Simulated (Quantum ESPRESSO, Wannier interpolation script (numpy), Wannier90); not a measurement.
# 2H PtS2 monolayer: intrinsic spin Hall effect, part 3 of 3

How well does 2H PtS2 monolayer turn a charge current into a spin current?

Quantum ESPRESSO and Wannier90; PBE, plane waves, spinors with spin–orbit coupling; Wannier interpolation.

So far. Step 3 (Relaxation): Over 10 geometries the lattice constant goes from 3.400 to 3.482 Å and the thickness between the outer atoms from 2.89 to 2.77 Å; the total force ends at 0 eV/Å. Step 4 (Self-consistent run): The run, held to time reversal, converged; its Fermi energy lies at 0.23 eV on this program's zero.

## Step 10: Berry-phase sums

Level of this step: Wannier interpolation of PBE plane-wave DFT on spinors with spin-orbit coupling, PseudoDojo norm-conserving fully relativistic potentials; rigid bands, intrinsic parts (Wannier interpolation script (numpy)).

The spin Berry curvature peaks sharply where spin–orbit coupling splits states near the Fermi energy, so the sum is repeated on finer meshes, and a temperature smooths the occupation step.

A script takes Wannier90's subspace and gauge as they are, with no iterations of its own, and reads the exact spin matrices. Pairs of states closer than 0.02 eV are damped in the spin and orbital sums (the key broadening serves the optics alone). Meshes are rounded to multiples of the Wannier mesh, and the results are averaged over the point group, which imposes its zeros and equalities. The cell holds 16.1 Å along the normal, vacuum included. Logs give S/cm of that cell; tables and results give the sheet's conductance, and components with a current or field along the normal have no meaning.

File berry.in:

```
seed = w
model = wannier90
reduce_mesh = true
fermi_energy = 0.22846
temperature = 300
threads = 4
electrons = 22
meshes = 55 55 1  115 115 1  175 175 1
outer_window = -15.23 20.52
frozen_window = -15.23 3.23
broadening = 0.2
plane = -0.5 -0.5 -0.0  1 0 0  0 1 0
plane_points = 61
node_window = 0.2
node_mesh = 14
filled_bands = 22
```

On the command line:

```sh
$ python berry.py berry.in
```

Output:

```text
Wannier interpolation of Berry-phase quantities

 bands 94, functions 28, k-points 25 (5 5 1), neighbours 8
 states in the outer window: 76 to 92; frozen: 26 to 28
 subspace: Omega_I = 28.5562 A^2 [...]; least singular value of the projections 3.37e-01; [...]; share on the trial orbitals 0.9737
 total spread 37.8786 A^2
   n      centre (A)                     spread (A^2)
   1    0.0000    0.0000    8.0600     2.0881
   2    0.0000    0.0000    8.0600     2.0881
   3    0.0000    0.0000    8.0600     1.0031
   4    0.0000    0.0000    8.0600     1.0031
   5    0.0000   -0.0032    8.0600     0.9864
   6    0.0000   -0.0032    8.0600     0.9864
[...]
sums are averaged over 24 operations of the point group (12 with time reversal)
 Fermi level of the model for 22 electrons at 300 K: 0.2182 eV (-10 meV from the typed one)
 model ready after 1 s

 anomalous Hall conductivity at the Fermi level (S/cm)
   mesh            T = 0: yz          zx          xy    |  T: yz          zx          xy       seconds   points summed
   55   55    1          0.0         0.0         0.0  |         0.0         0.0         0.0       1.2      3025
  115  115    1          0.0         0.0         0.0  |         0.0         0.0         0.0       0.6      1400
  175  175    1          0.0         0.0         0.0  |         0.0         0.0         0.0       1.2      3000
 mesh 55 55 1: spin Hall z:xy x:yz y:zx      95.0     -21.4      -0.9; orbital     897.6    -378.4     199.9; Nernst   0.000   0.000   0.000
 mesh 115 115 1: spin Hall z:xy x:yz y:zx      94.2     -21.4      -1.1; orbital     899.0    -378.4     201.6; Nernst   0.000   0.000   0.000
 mesh 175 175 1: spin Hall z:xy x:yz y:zx      94.2     -21.3      -1.1; orbital     899.9    -378.0     200.6; Nernst   0.000   0.000   0.000
 largest part removed by the averaging on the shifted mesh 55 55 1 (noise of model and mesh): ahc 10, shc 0, ohc 3

 at the Fermi level, T = 300 K: states below 22.000, density of states 2.809 /eV a cell
[...]
plasma energies xx yy zz (eV):    2.296    2.296    0.000
[...]
spin Hall conductivity ((hbar/e) S/cm); rows current, columns field
   x         0.0        0.0        0.0
             0.0        0.0      -21.3
             0.0        1.1        0.0
   y         0.0        0.0       21.3
             0.0        0.0        0.0
            -1.1        0.0        0.0
   z         0.0       94.2        0.0
           -94.2        0.0        0.0
             0.0        0.0        0.0
 orbital (atom-centred) Hall conductivity ((hbar/e) S/cm); rows current, columns field
   x         0.0        0.0        0.0
             0.0        0.0     -378.0
             0.0     -200.6        0.0
   y         0.0        0.0      378.0
             0.0        0.0        0.0
           200.6        0.0        0.0
   z         0.0      899.9        0.0
          -899.9        0.0        0.0
             0.0        0.0        0.0
[...]
curvature map on 61 x 61 points: largest |Omega| x y z (A^2)        0.0        0.0       62.6

 touching points of neighbouring bands within 0.2 eV: 18 found (1 s; the search isn't exhaustive)
    k (fractional)              lower band  E-EF (eV)  Chern number
   0.0002  -0.0002   0.0000       19       0.176 line or unresolved
   0.1500  -0.2797   0.0000       22      -0.175 line or unresolved
  -0.2797   0.1499   0.0000       22      -0.175 line or unresolved
   0.2232  -0.1980   0.0000       22      -0.042 line or unresolved
  -0.1980   0.2232   0.0000       22      -0.042 line or unresolved
   0.0539   0.1909   0.0000       22      -0.085 line or unresolved
   0.1909   0.0539   0.0000       22      -0.085 line or unresolved
  -0.1953   0.1953   0.0000       23       0.045 line or unresolved
   0.1964  -0.1964   0.0000       23       0.038 line or unresolved
  -0.1196  -0.1279   0.0000       22      -0.110 line or unresolved
   0.2335  -0.0629   0.0000       22      -0.061 line or unresolved
  -0.0621   0.2332   0.0000       22      -0.060 line or unresolved
   0.1952  -0.1952   0.0000       21      -0.078 line or unresolved
  -0.2013   0.2013   0.0000       21      -0.077 line or unresolved
   0.0366  -0.2251   0.0000       22      -0.042 line or unresolved
  -0.2250   0.0366   0.0000       22      -0.042 line or unresolved
  -0.2152   0.2152   0.0000       21      -0.095 line or unresolved
   0.2178  -0.2178   0.0000       21      -0.106 line or unresolved

 hybrid Wannier centres of the lowest 22 bands of the model
   normal  place   least direct gap (eV)   Z2
   b3      0.0          0.002      not separated

 done after 8 s
```

Run time: 8 s. Hardware: 4 threads of Arm Neoverse V1, shared host; peak memory 0.19 GiB.

The model follows the run's bands within 1.5 eV of the Fermi energy to 14 meV r.m.s. and 57 meV at worst, inside the 50 and 400 meV that were set as limits.

On the meshes from coarse to fine the spin Hall component z:xy at 300 K reads 0.395, 0.392 and 0.392 (hbar/e) e²/h. The last step changes it by under 1 %, so at the Fermi energy the sum has settled for this model.

The hybrid Wannier centre by k along the second vector; 7 of 22 lines; values in fraction of the first vector:

| k along the second vector | 1 | 2 | 3 | 4 | 5 | 6 | 7 |
| --- | --- | --- | --- | --- | --- | --- | --- |
| 0.00 | 0.011 | 0.011 | 0.094 | 0.094 | 0.148 | 0.148 | 0.261 |
| 0.05 | 0.005 | 0.015 | 0.083 | 0.102 | 0.16 | 0.16 | 0.24 |
| 0.10 | 0.006 | 0.014 | 0.094 | 0.109 | 0.17 | 0.206 | 0.214 |
| 0.15 | 0.00500 | 0.0110 | 0.0880 | 0.107 | 0.172 | 0.196 | 0.203 |
| 0.20 | 0.003 | 0.005 | 0.012 | 0.059 | 0.11 | 0.129 | 0.186 |
| 0.25 | 0.004 | 0.006 | 0.086 | 0.109 | 0.11 | 0.196 | 0.198 |
| 0.30 | 0 | 0.00600 | 0.00700 | 0.104 | 0.104 | 0.211 | 0.211 |
| 0.35 | 0 | 0.007 | 0.008 | 0.102 | 0.103 | 0.222 | 0.223 |
| 0.40 | 0 | 0 | 0.008 | 0.008 | 0.101 | 0.102 | 0.23 |
| 0.45 | 0 | 0 | 0.008 | 0.009 | 0.101 | 0.101 | 0.234 |
| 0.50 | 0 | 0 | 0.009 | 0.009 | 0.101 | 0.101 | 0.235 |
| 0.55 | 0 | 0 | 0.008 | 0.009 | 0.101 | 0.101 | 0.234 |
| 0.60 | 0 | 0 | 0.008 | 0.00800 | 0.101 | 0.102 | 0.23 |
| 0.65 | 0 | 0.007 | 0.008 | 0.102 | 0.103 | 0.222 | 0.223 |
| 0.70 | 0 | 0.006 | 0.00700 | 0.104 | 0.104 | 0.211 | 0.211 |
| 0.75 | 0.002 | 0.004 | 0.009 | 0.107 | 0.109 | 0.188 | 0.197 |
| 0.80 | 0.003 | 0.005 | 0.012 | 0.059 | 0.11 | 0.129 | 0.186 |
| 0.85 | 0.00200 | 0.00900 | 0.0330 | 0.106 | 0.113 | 0.192 | 0.202 |
| 0.90 | 0.001 | 0.013 | 0.037 | 0.107 | 0.108 | 0.169 | 0.207 |
| 0.95 | 0.00500 | 0.0150 | 0.0830 | 0.102 | 0.160 | 0.160 | 0.240 |
| 1.00 | 0.011 | 0.011 | 0.094 | 0.094 | 0.148 | 0.148 | 0.261 |

The lowest 22 bands of the model come within 1.7 meV of the next, too close against the model's miss for its index to be trusted.

T = 300 K, mesh [175, 175, 1]. Table of spin Hall conductivity, z:xy by shift of the Fermi energy, zero at the neutral filling:

| shift of the Fermi energy (eV) | spin Hall conductivity, z:xy ((hbar/e) e²/h) |
| --- | --- |
| -1.50 | 0.804 |
| -1.40 | 0.659 |
| -1.30 | 0.566 |
| -1.20 | 0.504 |
| -1.10 | 0.446 |
| -1.00 | 0.39 |
| -0.90 | 0.348 |
| -0.80 | 0.32 |
| -0.65 | 0.31 |
| -0.55 | 0.337 |
| -0.45 | 0.358 |
| -0.35 | 0.26 |
| -0.25 | 0.262 |
| -0.15 | 0.261 |
| -0.05 | 0.307 |
| 0.00 | 0.392 |
| 0.05 | 0.477 |
| 0.15 | 0.82 |
| 0.25 | 0.84 |
| 0.35 | 0.736 |
| 0.45 | 0.224 |
| 0.55 | -0.032 |
| 0.65 | 0.096 |
| 0.80 | 0.486 |
| 0.90 | 0.74 |
| 1.00 | 0.63 |
| 1.10 | -0.226 |
| 1.20 | 0.151 |
| 1.30 | 0.433 |
| 1.40 | 0.132 |
| 1.50 | -0.023 |

Sign(Ω) log10(1 + |Ω|/Å²), Ω along z of the filled states over k along [1.0, 0.0, 0.0] and k along [0.0, 1.0, 0.0].

Ten even steps from '0' (-1.27) to '9' (1.27), each cell a mean:
```
455555555555555444444444444444
445555444445555444444444444444
444554433333445444444455554444
444454433333344544444455555444
445555432333234555544445555444
455666653212223566665444455444
455666776200002677666554444444
445666779744235698766655444444
445666779855102569876665444444
444556779879544687897765544444
444455567747554557568665544444
555554433134244544252234445555
555554432201213554021022344555
555555433321034798441022333455
555555443332103467552022333455
555555544333223799997322333445
555445555433334677787643333445
555444455554444567666765444455
555444445555554556666665545555
555544445555555455666665544555
555555555555555444455555444455
555555555555555444444444444445
```
Columns: k along [1.0, 0.0, 0.0] from -0.5 to 0.5; rows upwards: k along [0.0, 1.0, 0.0] from -0.5 to 0.5.

## Step 11: By hand

The log gives 94.2 (ħ/e) × S/cm for a cell 16.12 Å high. A sheet's conductance is that value times the height: 94.2 S/cm × 16.12×10⁻⁸ cm = 1.519×10⁻⁵ S. One quantum is e²/h = 3.874×10⁻⁵ S, so the sheet carries 0.392 (ħ/e) × e²/h, whatever the vacuum.

## Step 12: Results

```yaml
spin_hall_conductivity_z_xy_spin_current_field_at_300_k: 0.392 (hbar/e) e²/h
wannier_functions: 28, miss along the path 14 meV r.m.s. near the Fermi energy
```

What this shows: The spin Hall conductivity z:xy is 0.392 (hbar/e) e²/h. Within ±1.0 eV this spin Hall component is largest in size, about 0.91, with the Fermi energy shifted by 0.20 eV; away from zero shift the mesh wasn't checked. The curvature on the map reaches about 63 Å². Only the intrinsic part is computed; wherever there are carriers, scattering adds side-jump and skew parts of either sign.

[Logs and program files are shortened in this print: banners, set-up blocks, solver, clock and traceback lines can be left out without a mark of their own.]

[Logs are printed without paths, hosts, clocks, repeated set-up lines and the standing remarks that a program may print on its own settings, such as how far it seeks lower states.]

[Hosts, paths, dates, database ids (printed as entryN), source tags and the programs' standing remarks are cut or masked in the printed files.]

[Where a cell is said to come from a database of computed structures, the database is the Materials Project.]

[Lattice constants of own cells that a recipe calls measured were typed without a cited source.]

[This study's Quantum ESPRESSO runs used version 7.5.]
